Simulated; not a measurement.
# Quasiparticle gap of WS2/WSe2 (heterobilayer)

How far does one-shot GW move the PBE gap of WS2/WSe2 (heterobilayer)?

Method: PBE, then G0W0 on it, plane waves, PAW.

## 1. The structure

The cell holds 6 atoms: 2 W, 2 S and 2 Se. Its edges and angles: a = 3.252 Å, b = 3.252 Å, c = 46.300 Å, α = 90.0°, β = 90.0°, γ = 120.0°. Regions: layer 1 (WS2), 3 atoms (1 W and 2 S); layer 2 (WSe2), 3 atoms (1 W and 2 Se). Vacuum lies along c.

The start is a generated structure, not a measured one. In the band run's own cell and settings the largest force is 0.13 eV/Å. Spin-orbit coupling is left out unless a step names it. The default PAW set here is soft_1. Its files were made with PBE. The Coulomb interaction is cut off across the vacuum.

## 2. Relaxation

The structure is relaxed first.

This step: DFT, PBE-D3(BJ), plane waves, PAW.

File input.yaml:

```yaml
crystal:
  lattice:
    - [3.2525, 0.0, 0.0]
    - [-1.62625, 2.8167476258, 0.0]
    - [0.0, 0.0, 46.3]
  atoms:
    - { symbol: W, position: [0.3333333333, 0.6666666667, 0.4309935205] }
    - { symbol: S, position: [0.6666666667, 0.3333333333, 0.4649028078] }
    - { symbol: S, position: [0.6666666667, 0.3333333333, 0.3970842333] }
    - { symbol: W, position: [0.6666666667, 0.3333333333, 0.5668466523] }
    - { symbol: Se, position: [0.3333333333, 0.6666666667, 0.6029157667] }
    - { symbol: Se, position: [0.3333333333, 0.6666666667, 0.5307775378] }
  periodic: [true, true, false]
kpoints:
  mp_grid: { grid: [9, 9, 1] }
hamiltonian:
  xc: pbe
  dispersion: d3bj
  pseudopotentials: { kind: paw, paw: { folder: "./paw" } }
scf:
  occupations: { method: fermi_dirac, width: 0.02 }
relax:
  f_tol: 0.01
  max_steps: 100
  cell: {}
```

The run is started by

```console
$ dft run input.yaml --threads 3 --pin off --max-ram 92160MiB --backend cuda --events-out ev --progress --plain --runs-dir out --devices 1 --max-vram 13GiB
```

Numbers of over 12 decimals in the logs are rounded to 6 here.

Output:

```text
GPUs: using 1 of 1 available (devices: 1).
Engine: dft, x86_64-unknown-linux-gnu
Pseudopotentials: kind: paw
Pseudopotential: W, paw, valence charge 14, recommended cutoff 420 eV (normal), <dir>
Pseudopotential: S, paw, valence charge 6, recommended cutoff 420 eV (normal), <dir>
Pseudopotential: Se, paw, valence charge 16, recommended cutoff 420 eV (normal), <dir>
Functional definition: PBE
  parameter kappa = 0.804
  parameter beta = 0.066725
  exchange = pbe_x(kappa = kappa, mu = beta*pi^2/3)
  correlation = pbe_c(beta = beta)
device memory: the entry about to start is reckoned to put 4.6 GiB on a device that reports 50.4 GiB free (of which the cap on the GPU budget leaves the run 13.0 GiB)
GPU FFT provider: cuFFT
GPU libraries: cuBLAS 13.8.2, cuFFT 12.4.0, cuSOLVER 12.3.4
Crystal: 6 atoms, lattice volume = 424.176 Å³
Basis set: ecut = 420 eV, 8435 PW (Γ), exchange–correlation on 48×48×640 points (8 copies of the dense FFT grid, shifted against one another)
Bands: 44, of which v1, the nominal top of the filled ones, is band 36 counted from 1 (35 counted from 0)
Symmetry: 6 space group operations
Space group: P3m1 (ITA 156), of the structure as read, at distance tolerance 7.5e-5 Å
k-points: 12 of 81 (time reversal used)
Non-local potential: W, projectors of the file, l = 0: 3, l = 1: 2, l = 2: 2, l = 3: 1
Non-local potential: S, projectors of the file, l = 0: 2, l = 1: 2, l = 2: 1
Non-local potential: Se, projectors of the file, l = 0: 2, l = 1: 2, l = 2: 3, l = 3: 1
PAW form: soft (Blöchl's): semilocal exchange-correlation on the pseudo side does not see the compensation charge
PAW one-centre angular grid: W, 590 points (default); XC on 64 Gauss nodes
PAW one-centre angular grid: S, 110 points (default); XC on 64 Gauss nodes
PAW one-centre angular grid: Se, 590 points (default); XC on 64 Gauss nodes
Initial wavefunctions: pseudopotential atomic-orbital guess
GPU buffer pool allocated for 184320 grid points (all kernels)
GPU transforms: local potential and band sums: pruned to the plane-wave sphere, on 24×24×320
Functional: x = pbe(κ = 0.804, μ = 0.219515), c = pbe(β = 0.066725)
SCF iter   1: F=—  HF=-33521.128074 eV  |F-HF|=—  |Δ(HF+E_count)|=         —  Δρ=2.15e-2  dr2=2.64e0  ethr=3.10e-3  ⟨swp⟩=17.9  Hψ=3657  notcnv=0
preconditioner: auto → Resta (q_TF=auto, 2.030 Å⁻¹)  ε∞=2.5  [insulator: Δε(μ)=1.169 eV  Ē_g=8.728 eV  σ=0.020 eV  W_gap=1.00  n_scr=28 (ndim 8)  ℏωp=10.8 eV  f_vac=0.713  D(μ)=0.00/eV (n_scr^D=0)  ε∞_Penn≈2.5  vacuum switching on, ρ_ref=5.5e-3 e/Å³]
SCF iter   2: F=—  HF=-33520.537038 eV  |F-HF|=—  |Δ(HF+E_count)|=   5.91e-1  Δρ=1.04e-2  dr2=7.09e-1  ethr=3.10e-3  ⟨swp⟩=4.1  Hψ=1151  notcnv=0  defer=21
SCF iter   3: F=—  HF=-33520.460789 eV  |F-HF|=—  |Δ(HF+E_count)|=   7.62e-2  Δρ=6.30e-3  dr2=3.18e-1  ethr=9.85e-4  ⟨swp⟩=4.0  Hψ=1034  notcnv=0  defer=30
SCF iter   4: F=—  HF=-33520.423031 eV  |F-HF|=—  |Δ(HF+E_count)|=   3.78e-2  Δρ=1.92e-3  dr2=2.68e-2  ethr=4.42e-4  ⟨swp⟩=4.2  Hψ=1026  notcnv=0  defer=26
SCF iter   5: F=—  HF=-33520.427170 eV  |F-HF|=—  |Δ(HF+E_count)|=   4.14e-3  Δρ=1.24e-3  dr2=6.24e-2  ethr=3.72e-5  ⟨swp⟩=5.3  Hψ=1256  notcnv=0  defer=21
SCF iter   6: F=—  HF=-33520.422090 eV  |F-HF|=—  |Δ(HF+E_count)|=   5.08e-3  Δρ=2.90e-4  dr2=2.00e-3  ethr=3.72e-5  ⟨swp⟩=4.4  Hψ=921  notcnv=0  defer=23
SCF iter   7: F=—  HF=-33520.422057 eV  |F-HF|=—  |Δ(HF+E_count)|=   3.26e-5  Δρ=2.21e-4  dr2=5.23e-4  ethr=2.78e-6  ⟨swp⟩=3.2  Hψ=1020  notcnv=0  defer=23
SCF iter   8: F=—  HF=-33520.422133 eV  |F-HF|=—  |Δ(HF+E_count)|=   7.57e-5  Δρ=9.92e-5  dr2=1.17e-4  ethr=7.26e-7  ⟨swp⟩=3.4  Hψ=988  notcnv=0  defer=23
SCF iter   9: F=—  HF=-33520.421930 eV  |F-HF|=—  |Δ(HF+E_count)|=   2.03e-4  Δρ=5.70e-5  dr2=3.02e-5  ethr=1.63e-7  ⟨swp⟩=3.2  Hψ=899  notcnv=0  defer=23
SCF iter  10: F=—  HF=-33520.422373 eV  |F-HF|=—  |Δ(HF+E_count)|=   4.43e-4  Δρ=2.43e-5  dr2=3.91e-6  ethr=4.19e-8  ⟨swp⟩=2.8  Hψ=898  notcnv=0  defer=23
SCF iter  11: F=—  HF=-33520.422375 eV  |F-HF|=—  |Δ(HF+E_count)|=   1.73e-6  Δρ=6.26e-6  dr2=2.66e-7  ethr=5.43e-9  ⟨swp⟩=3.0  Hψ=1003  notcnv=0  defer=23
SCF iter  12: F=—  HF=-33520.422375 eV  |F-HF|=—  |Δ(HF+E_count)|=   3.02e-7  Δρ=3.22e-6  dr2=1.36e-7  ethr=1.39e-10  ⟨swp⟩=8.1  Hψ=2498  notcnv=0
SCF iter  13: F=-33520.422375 eV  HF=-33520.422375 eV  |F-HF|=3.37e-9  |Δ(HF+E_count)|=   1.70e-9  Δρ=1.45e-6  dr2=1.37e-8  ethr=1.39e-10  ⟨swp⟩=6.2  Hψ=1999  notcnv=0
SCF 1 converged in 13 iterations: F = -33520.422375 eV  dr2 = 1.37e-8
  greatest PAW one-centre occupation: 1.000 electrons in one spin orbital (limit 2), on the Se atom at site 5 (counted from 0), in its partial waves of l = 2
relax step   1: F+E_penalty+E_count = -33520.42237495 eV  Δ(F+E_penalty+E_count) = +0.000e0 eV  max|allowed force component| = 4.994e-1 eV/Å  Δτ_max = 0.0000 Å  P = -3.434 N/m  Ω = 424.176 Å³  fix = [c, alpha, beta]  reactions: c -0.000 N/m  (13 SCF iters, dr2 threshold 1.00e-7 eV, accepted)
[...]
relax step   2: F+E_penalty+E_count = -33520.40965022 eV  Δ(F+E_penalty+E_count) = +1.272e-2 eV  max|allowed force component| = 8.027e-1 eV/Å  Δτ_max = 0.1937 Å  P = +2.218 N/m  Ω = 406.727 Å³  energy of the carried Pulay correction = +1.270e-3 eV  fix = [c, alpha, beta]  (10 SCF iters, dr2 threshold 6.00e-7 eV, rejected (line search))
[...]
relax step   3: F+E_penalty+E_count = -33520.46670403 eV  Δ(F+E_penalty+E_count) = -4.433e-2 eV  max|allowed force component| = 1.468e-1 eV/Å  Δτ_max = 0.0966 Å  P = -0.167 N/m  Ω = 414.554 Å³  energy of the carried Pulay correction = +6.936e-4 eV  fix = [c, alpha, beta]  reactions: c -0.000 N/m  (18 SCF iters, accepted)
[...]
relax step   4: F+E_penalty+E_count = -33520.47172919 eV  Δ(F+E_penalty+E_count) = -5.025e-3 eV  max|allowed force component| = 6.531e-2 eV/Å  Δτ_max = 0.0975 Å  P = -0.166 N/m  Ω = 415.108 Å³  energy of the carried Pulay correction = +6.532e-4 eV  fix = [c, alpha, beta]  reactions: c -0.000 N/m  (11 SCF iters, dr2 threshold 6.00e-7 eV, accepted)
[...]
relax step   5: F+E_penalty+E_count = -33520.47240359 eV  Δ(F+E_penalty+E_count) = -6.744e-4 eV  max|allowed force component| = 9.010e-3 eV/Å  Δτ_max = 0.0182 Å  P = +0.056 N/m  Ω = 414.887 Å³  energy of the carried Pulay correction = +6.694e-4 eV  fix = [c, alpha, beta]  reactions: c +0.000 N/m  (8 SCF iters, dr2 threshold 2.67e-7 eV, accepted)
[...]
relax step   6: F+E_penalty+E_count = -33520.47243131 eV  Δ(F+E_penalty+E_count) = -2.772e-5 eV  max|allowed force component| = 1.230e-3 eV/Å  Δτ_max = 0.0043 Å  P = -0.001 N/m  Ω = 414.970 Å³  energy of the carried Pulay correction = +6.633e-4 eV  fix = [c, alpha, beta]  reactions: c -0.000 N/m  (10 SCF iters, dr2 threshold 2.05e-9 eV, accepted)
[...]
relax step   7: F+E_penalty+E_count = -33520.47179169 eV  Δ(F+E_penalty+E_count) = +6.396e-4 eV  max|allowed force component| = 1.411e-3 eV/Å  Δτ_max = 0.0000 Å  P = -0.003 N/m  Ω = 414.970 Å³  fix = [c, alpha, beta]  reactions: c -0.000 N/m  stress off target by 3.44e-3 N/m on what of the cell is left free  SCF on the basis re-selected at this cell (its energy is not comparable with the rows above)  (9 SCF iters)
basis re-selected at this cell: Δ(F+E_penalty+E_count) = +6.396e-4 eV, ΔP = -0.003 N/m vs the last step (what re-selecting the basis moved, of the pressure what is left beyond the Pulay correction that the steps carried, after the strain that the cell walked since its last selection, with what the two solves' SCF thresholds leave and, on support functions, any second-order correction that the steps lacked; it is no m [...]
SCF converged after 9 iterations
Free energy (F): -33520.471792 eV
Harris-Foulkes:  -33520.471792 eV  (|F-HF|=8.00e-11)
Internal energy: -33520.471792 eV  (E = F + TS)
E sigma→0 (E₀):  -33520.471792 eV
Fermi energy:    -4.549136 eV
--- Per-component energies (eV) ---
  E_band       = -2278.243859
  E_kinetic    = 1279.279688
  E_local      = -415379.108266  (includes V_loc(G=0)·N_el)
  E_nonlocal   = -690.164859
  E_hartree    = 207020.775131
  E_xc         = -884.957072
  E_vxc        = -811.127679  (∫ρ·V_xc dr)
  E_paw        = -22632.051430  (= ΣΔE_a)
  E_vpaw       = -718.672520  (= ΣTr[D̂ρ^β])
  E_aug_tail   = -0.000421  (compensation charges beyond the density's cutoff)
  E_ewald      = 197768.079712
  E_disp       = -2.324275  (pairwise vdW)
  E_smearing   = -0.000000  (= −TS)
  E_closure    = -0.000000  (closes the sum)
  Σ components = -33520.471792   (vs F -33520.471792, Δ=0.00e0)
--- Forces (eV/Å), atoms counted from 1 ---
  atom   1  W      0.00000000     0.00000000    -0.00008947
  atom   2  S      0.00000000    -0.00000000     0.00021584
  atom   3  S      0.00000000     0.00000000    -0.00141066
  atom   4  W      0.00000000    -0.00000000     0.00015025
  atom   5  Se    -0.00000000     0.00000000     0.00029408
  atom   6  Se     0.00000000     0.00000000     0.00084021
  max |Σ_I F_I| component: 2.51e-7 eV/Å
--- 2D stress c σ (N/m, compression-positive) ---
       -0.003444       0.000000      -0.000000
        0.000000      -0.003444       0.000000
       -0.000000       0.000000      -0.000000
  P = ½ c Tr σ = -0.0034 N/m
--- Band table (eV; the first three rows and the last of 12) ---
  k-point 0: bands = [... 32 lower, -5.9985, -5.9985, -5.8488, -5.1044, -2.9242, -2.9242, -2.7335, -2.7335, ... 4 higher]
  k-point 1: bands = [... 32 lower, -6.3261, -6.1222, -5.8704, -5.3735, -3.0604, -2.9981, -2.9047, -2.5714, ... 4 higher]
  k-point 2: bands = [... 32 lower, -6.6338, -6.4864, -6.3223, -5.9874, -3.4383, -3.1892, -3.0297, -2.6921, ... 4 higher]
  k-point 11: bands = [... 32 lower, -7.9148, -7.5713, -5.7531, -5.0387, -4.0599, -3.0598, -2.7231, -2.0397, ... 4 higher]
--- Relaxed structure (6 steps of the walk, 5 accepted, 1 SCFs on fresh bases) ---
  F+E_penalty+E_count = -33520.47179169 eV   max|allowed force component| = 1.411e-3 eV/Å   (the final SCF, on the basis selected at the relaxed cell)
  cell:  # Å, volume = 414.9701 Å³
    - [3.217011, 0.0, 0]
    - [-1.608506, 2.786013, 0]
    - [0, 0, 46.3]
  atoms:
    - { symbol: W, position: [0.333333, 0.666667, 0.431503] }
    - { symbol: S, position: [0.666667, 0.333333, 0.465068] }
    - { symbol: S, position: [0.666667, 0.333333, 0.397910] }
    - { symbol: W, position: [0.666667, 0.333333, 0.566340] }
    - { symbol: Se, position: [0.333333, 0.666667, 0.603274] }
    - { symbol: Se, position: [0.333333, 0.666667, 0.529426] }
```

Elapsed: 32 s, on 1 × NVIDIA H100 80GB HBM3 (shared by 6 runs) with 3 threads of AMD EPYC 7R13 (Zen 3), shared host; peak memory 1.1 GiB; 50 s of CPU time.

Step by step:

```
step  energy less that of the first step (eV)  largest force component (eV/Å)  volume (Å³)
   1                                   0.0000                          0.4994       424.18
   2                                   0.0127                          0.8027       406.73
   3                                  -0.0443                          0.1468       414.55
   4                                  -0.0494                          0.0653       415.11
   5                                  -0.0500                          0.0090       414.89
   6                                  -0.0501                          0.0012       414.97
  7*                                  -0.0494                          0.0014       414.97
```

Relaxation steps marked * repeat the geometry before them on a plane-wave basis chosen anew for their cell, so energy and pressure can jump there. Relaxation step 2 was tried and not accepted.

Forces are held to the 6 operations that the run works with; a distortion that breaks them can't arise in this run.

```csv
cell as run,before,after,change
a (Å),3.252,3.217,-1.1 %
b (Å),3.252,3.217,-1.1 %
```

The atoms that moved most (Å, along periodic axes as changes of fractional coordinates times the final cell, across vacuum about the mean position):

```
atom     dx     dy      dz  length
 Se6  0.000  0.000  -0.063   0.063
  S3  0.000  0.000   0.038   0.038
  W1  0.000  0.000   0.024   0.024
  W4  0.000  0.000  -0.023   0.023
 Se5  0.000  0.000   0.017   0.017
  S2  0.000  0.000   0.008   0.008
```

The relaxed structure:

```xyz
6
Lattice="3.2170 0.0000 0.0000 -1.6085 2.7860 0.0000 0.0000 0.0000 46.3000" Properties=species:S:1:pos:R:3
W     0.0000    1.8573   19.9786
S     1.6085    0.9287   21.5326
S     1.6085    0.9287   18.4232
W     1.6085    0.9287   26.2215
Se    0.0000    1.8573   27.9316
Se    0.0000    1.8573   24.5124
```

The program's warnings for this run: band table not solved further.

## 3. The PBE band structure

Levels along a band path and on the mesh show where this functional puts the band edges.

This step: DFT, PBE, plane waves, PAW.

The cell differs from the one that the last finished run ended in (c 46.300 → 42.200 Å).

File input.yaml:

```yaml
crystal:
  lattice:
    - [3.2170112276, 0.0, 0.0]
    - [-1.6085056138, 2.7860134473, 0.0]
    - [0.0, 0.0, 42.2]
  atoms:
    - { symbol: W, position: [0.3333333333, 0.6666666667, 0.4241978295] }
    - { symbol: S, position: [0.6666666667, 0.3333333333, 0.4610241516] }
    - { symbol: S, position: [0.6666666667, 0.3333333333, 0.3873417109] }
    - { symbol: W, position: [0.6666666667, 0.3333333333, 0.5721357674] }
    - { symbol: Se, position: [0.3333333333, 0.6666666667, 0.6126582891] }
    - { symbol: Se, position: [0.3333333333, 0.6666666667, 0.5316346086] }
  periodic: [true, true, false]
kpoints:
  mp_grid: { grid: [9, 9, 1] }
  band_path:
    path:
      - [0, 0, 0]
      - [0.5, 0, 0]
      - [0.3333333333333, 0.3333333333333, 0]
      - [0, 0, 0]
    npoints: 10
hamiltonian:
  xc: pbe
  pseudopotentials: { kind: paw, paw: { folder: "./paw" } }
scf:
  occupations: { method: fermi_dirac, width: 0.02 }
  n_extra_bands: 6
output:
  eigenvalues: true
  forces: true
  stress: true
  write_density: true
  write_potential: true
  elf: true
  volumetric_format: npy
```

Output:

```text
[...]
GPUs: using 1 of 1 available (devices: 1).
[...]
GPU FFT provider: cuFFT
GPU libraries: cuBLAS 13.8.2, cuFFT 12.4.0, cuSOLVER 12.3.4
Crystal: 6 atoms, lattice volume = 378.223 Å³
Basis set: ecut = 420 eV, 7521 PW (Γ), exchange–correlation on 48×48×576 points (8 copies of the dense FFT grid, shifted against one another)
Bands: 42, of which v1, the nominal top of the filled ones, is band 36 counted from 1 (35 counted from 0)
Symmetry: 6 space group operations
[...]
k-points: 12 of 81 (time reversal used)
[...]
GPU buffer pool allocated for 165888 grid points (all kernels)
[...]
SCF iter   1: F=—  HF=-33518.868756 eV  |F-HF|=—  |Δ(HF+E_count)|=         —  Δρ=2.25e-2  dr2=2.67e0  ethr=3.10e-3  ⟨swp⟩=15.3  Hψ=3270  notcnv=0
[...]
SCF iter  12: F=-33518.147520 eV  HF=-33518.147520 eV  |F-HF|=2.19e-8  |Δ(HF+E_count)|=   1.08e-7  Δρ=2.30e-6  dr2=4.42e-8  ethr=1.39e-10  ⟨swp⟩=29.3  Hψ=6301  notcnv=0
SCF 1 converged in 12 iterations: F = -33518.147520 eV  dr2 = 4.42e-8
[...]
NSCF: frozen V_eff on 31 k-points
WARN: The output density's exchange-correlation potential varies sharply where the density is thin. Do not read a vacuum level from v_tot or v_xc, or from such a field of the output density. On a cell that repeats whose density bears no net charge and no dipole along the vacuum's axis use v_es (v_loc + v_h of the components); under efield.dipole_correction with no amplitude use v_es + v_field, which holds any externa [...]
SCF converged after 12 iterations
Free energy (F): -33518.147520 eV
[...]
Internal energy: -33518.147520 eV  (E = F + TS)
E sigma→0 (E₀):  -33518.147520 eV
Fermi energy:    -4.549324 eV
[...]
--- Forces (eV/Å), atoms counted from 1 ---
  atom   1  W      0.00000000     0.00000000    -0.09008427
  atom   2  S      0.00000000    -0.00000000    -0.02311435
  atom   3  S      0.00000000     0.00000000    -0.11300579
  atom   4  W      0.00000000    -0.00000000     0.07473365
  atom   5  Se     0.00000000     0.00000000     0.13216620
  atom   6  Se     0.00000000     0.00000000     0.01930608
  max |Σ_I F_I| component: 1.52e-6 eV/Å
--- 2D stress c σ (N/m, compression-positive) ---
        4.305575      -0.000000       0.000000
        0.000000       4.305575       0.000000
        0.000000       0.000000       0.000000
  P = ½ c Tr σ = 4.3056 N/m
--- Band table (eV; the first three rows and the last of 12) ---
  k-point 0: bands = [... 32 lower, -5.9986, -5.9986, -5.8489, -5.1046, -2.9244, -2.9244, -2.7338, -2.7338, ... 2 higher]
  k-point 1: bands = [... 32 lower, -6.3262, -6.1223, -5.8706, -5.3737, -3.0607, -2.9984, -2.9049, -2.5716, ... 2 higher]
  k-point 2: bands = [... 32 lower, -6.6339, -6.4865, -6.3225, -5.9874, -3.4385, -3.1895, -3.0298, -2.6923, ... 2 higher]
  k-point 11: bands = [... 32 lower, -7.9150, -7.5714, -5.7534, -5.0388, -4.0602, -3.0599, -2.7233, -2.0399, ... 2 higher]
```

It took 16 s on 1 × NVIDIA H100 80GB HBM3 (shared by 6 runs) with 3 threads; peak memory 1.1 GiB.

Reading the cycles: dr2 is the Hartree energy of the density residual (eV), the measure of convergence; HF is the Harris–Foulkes estimate of the energy, which meets the free energy F at convergence.

This step gave:

```yaml
filled_bands: 36
gap: 0.9786 eV
valence_top_at: K
conduction_bottom_at: K
least_direct_gap: 0.9786 eV
cell_height: 42.2 Å
thickness_between_outer_atoms: 9.508 Å
ionisation_potential_top_face: 4.991 eV
electron_affinity_top_face: 4.012 eV
```

Over mesh and path the gap is 0.979 eV, direct, at k = (0.333, 0.333, 0.000). The program's warnings for this run: xc potential rough in thin density.

Electronic bands along the path, in eV, zero at the top of the highest nominally filled band:

| point | band 33 | band 34 | band 35 | band 36 | band 37 | band 38 | band 39 | band 40 |
| --- | --- | --- | --- | --- | --- | --- | --- | --- |
| Γ | -0.96 | -0.96 | -0.81 | -0.07 | 2.11 | 2.11 | 2.31 | 2.31 |
| halfway | -1.75 | -1.46 | -1.31 | -1.08 | 1.59 | 1.80 | 2.03 | 2.47 |
| M | -2.07 | -1.58 | -1.09 | -0.68 | 2.02 | 2.48 | 2.78 | 2.92 |
| halfway | -2.68 | -2.34 | -1.15 | -0.36 | 1.70 | 2.45 | 2.72 | 2.94 |
| K | -2.88 | -2.53 | -0.71 | 0.00 | 0.98 | 1.98 | 2.32 | 3.00 |
| halfway | -1.91 | -1.52 | -1.36 | -0.77 | 1.24 | 1.70 | 2.08 | 2.28 |
| Γ | -0.96 | -0.96 | -0.81 | -0.07 | 2.11 | 2.11 | 2.31 | 2.31 |

ELF in the ca plane at fractional y = 0.333, with atoms of S and W within 0.2 Å of it. It is the smooth field of the valence electrons, not physical close to the nuclei.

Ten even steps from '0' (0.00) to '9' (0.94), each cell a mean:
```
00002478888852237888861024554245424554310000
00014799943773247536993001232565642321000000
00025899810563247204994000122652562210000000
00014799954763247647983001332466642332100000
00001468888752236888851134554244324555421000
00000012445422322454310367776422246777653100
00000000112113321221000477776533356777764100
00000023455422223555310267776422246777652100
```
Columns run along c (16.0 Å, from fractional 0.31 to 0.69 of the cell), rows up along a (3.2 Å). Atoms in or near the plane, at fractional coordinates: S at (0.46, 0.67), S at (0.39, 0.67), W at (0.57, 0.67).

Electrostatic potential energy in the ca plane at fractional y = 0.333, with atoms of S and W within 0.2 Å of it. With pseudopotentials it is smooth inside the atoms' cores, unlike the true potential.

Values in eV, 5 rows by 16 columns, each cell a mean:
```
  0   0  -4 -31 -14  -9 -29 -14  -1  -4 -16 -40 -13  -4  -1   0
  0   0  -8 -43 -24  -9 -42 -27  -1  -2 -26 -49 -20  -2  -1   0
  0   0  -4 -32 -15  -9 -30 -15  -1  -4 -17 -40 -13  -4  -1   0
  0   0  -1  -5 -12 -17  -6  -2  -2 -12  -8  -9  -9 -11  -1   0
  0   0  -1  -4 -12 -18  -6  -2  -2 -12  -8  -8  -9 -11  -1   0
```
Columns run along c (16.0 Å, from fractional 0.31 to 0.69 of the cell; values clipped at the 3rd and 97th percentile), rows up along a (3.2 Å). Atoms in or near the plane, at fractional coordinates: S at (0.46, 0.67), S at (0.39, 0.67), W at (0.57, 0.67).

(Part 1 of 2 ends here.)

[Paths, hosts, dates, memory and timing lines, banners, echoed tables and standing remarks are left out of the program output.]

[Logs are printed without paths, hosts, clocks, repeated set-up lines and the standing remarks that a program may print on its own settings, such as how far it seeks lower states.]

[Runs of the session that timed out or met a known fault of the program may be left out.]

[Cells called generated may have been cut or substituted from an entry of the Crystallography Open Database or the Materials Project.]

[Hosts, paths, dates, database ids (printed as entryN), source tags and the programs' standing remarks are cut or masked in the printed files.]
